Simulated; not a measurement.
## PbS (model cell, started as NiAs type), mode at Γ of 34.2i cm⁻¹, pattern of space group no. 186: energy from the parent against largest atomic shift, fitted and tested on a withheld row

System: PbS (model cell, started as NiAs type), mode at Γ of 34.2i cm⁻¹, pattern of space group no. 186, 2 Pb and 2 S in the cell. Cell as run: a = 4.068, b = 4.068, c = 7.269 Å, angles 90.0, 90.0, 120.0°, 4 atoms. From the study “PbS (model cell, started as NiAs type): following an unstable mode”.

Method: DFT PBEsol, scalar-relativistic, plane waves, PAW. Settings shared by all rows: cutoff 420 eV, Methfessel-Paxton occupations, smearing width 0.15 eV. How so shallow a well moves with the k mesh was not tested. Each path keeps the symmetry of its pattern, so a lower phase may lie along a pattern not tried. Spin-orbit coupling is left out, which can matter for the heavy elements here. The starting cell was built on a prototype and not taken from a measurement, so the phase need not exist.

Results; the value marked ? is withheld:

```csv
largest atomic shift (Å),energy from the parent (meV/atom)
0,0.00
0.04,-0.06
0.08,?
0.14,0.09
0.22,3.30
0.32,17.60
```

**Question.** Fit the rows given and predict the energy from the parent at largest atomic shift = 0.08 Å.

**Law.** Measured from the parent, where it is zero, the energy is expanded in even powers of the amplitude, as for a mode whose two signs are alike. In symbols, E = c2 u² + c4 u⁴ + c6 u⁶, with energy from the parent in meV/atom.

**Fit.** Least squares on 4 rows gives c2 = -41.965, c4 = 2443.77 and c6 = -3471.55.

```
largest atomic shift (Å)  computed     fit  computed − fit
                    0.04     -0.06  -0.061           0.001
                    0.14      0.09   0.090           0.000
                    0.22      3.30   3.300           0.000
                    0.32     17.60  17.600           0.000
```

The quadratic term is negative, so the parent is unstable along this mode; the fit's minimum lies at u = 0.0935 Å, 0.182 meV/atom down.

**Prediction.** At largest atomic shift = 0.08 Å the law predicts -0.169 meV/atom. The computed value is -0.16 meV/atom, 0.009 above the prediction. The row lies between fitted rows, so this is an interpolation.

Measured cost of this study's runs, whether or not they are used above (PBEsol, PbS, cutoff 420 eV), all on 4 threads of Intel Xeon 6975P-C (Granite Rapids), shared host:

| run | atoms | k-mesh | q-mesh | runs | wall time |
| --- | --- | --- | --- | --- | --- |
| SCF | 4 | 6×6×4 | – | 1 | 1.5 s |
| cell relaxation | 4 | 12×12×6 | – | 2 | 3.6 to 7.9 s each |
| DFPT phonons | 4 | 12×12×6 | – | 1 | 41 s |
| DFPT phonons | 4 | 12×12×6 | 2×2×1 | 1 | 71 s |
| SCF | 8 | 8×6×4 | – | 6 | 5 to 5.5 s each |
| cell relaxation | 8 | 8×6×4 | – | 1 | 2.2 min |
| cell relaxation | 2 | 10×10×10 | – | 1 | 0.95 s |
| DFPT phonons | 2 | 10×10×10 | – | 1 | 3.5 s |
| SCF | 4 | 12×12×6 | – | 6 | 1.6 to 2.4 s each |

[Logs are printed without paths, hosts, clocks, repeated set-up lines and the standing remarks that a program may print on its own settings, such as how far it seeks lower states.]

[Hosts, paths, dates, database ids (printed as entryN), source tags and the programs' standing remarks are cut or masked in the printed files.]
